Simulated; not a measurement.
## ZnO (P6_3mc):Mg_Zn (0), core-level shifts

The cell holds 72 atoms: 35 Zn, 36 O and 1 Mg. Its edges and angles: a = 9.840 Å, b = 9.840 Å, c = 10.588 Å, α = 90.0°, β = 90.0°, γ = 120.0°. It derives from ZnO (space group P6_3mc). Nearest the centre at fractional (0.444, 0.556, 0.001): Mg34 at 0.01 Å, O35 at 1.98 Å, O48 at 1.99 Å, O16 at 1.99 Å, O40 at 1.99 Å, Zn41 at 3.25 Å, Zn9 at 3.25 Å, Zn33 at 3.25 Å.

- method: plane-wave PAW DFT, PBE; core-level binding energies by total-energy differences with a full core hole, atom by atom; PAW set soft_1
- program: unnamed code
- settings: cutoff 420 eV, 1×1×1 k-mesh, smearing width 0.01 eV, host energy dense -1943.43 eV/atom, host miss at planned k 0.0303504 eV/atom, planned k 1x1x1 Gamma-centred, labelled Zn_a: 21, O_b: 59, Mg_c: 33, O_d: 34, Zn_e: 40, O_f: 38, O_g: 71, PAW set soft 1, cell from the host's, relaxed in a run of its own
- cost: 1 run, 4.5 min in all on 4 threads of Arm Neoverse V1, shared host (the runs of this entry)
- notes: One k-point samples the zone, so gaps and level spacings can miss the band edges. Limits: sampling at the zone centre alone can move energies of charged and open-shell states by tenths of an eV or more in cells of this size; PBE makes the gap too small and tends to spread out bound carriers.
- shift of O 1s on O35, 2.0 Å from the centre: -0.05 eV
- shift of Zn 2p on Zn41, 3.2 Å from the centre: +0.01 eV
- shift of O 1s on O72, 3.8 Å from the centre: -0.01 eV
- shift of O 1s on O39, 3.3 Å from the centre: -0.00 eV

The largest shift is -0.05 eV, on O35: under the 0.1 to 0.2 eV that photoemission resolves. Total-energy differences hold the final-state screening. The far atom is only some ångströms off, so it stands for the bulk roughly; holes see their images.

[Hosts, paths, dates, database ids (printed as entryN), source tags and the programs' standing remarks are cut or masked in the printed files.]
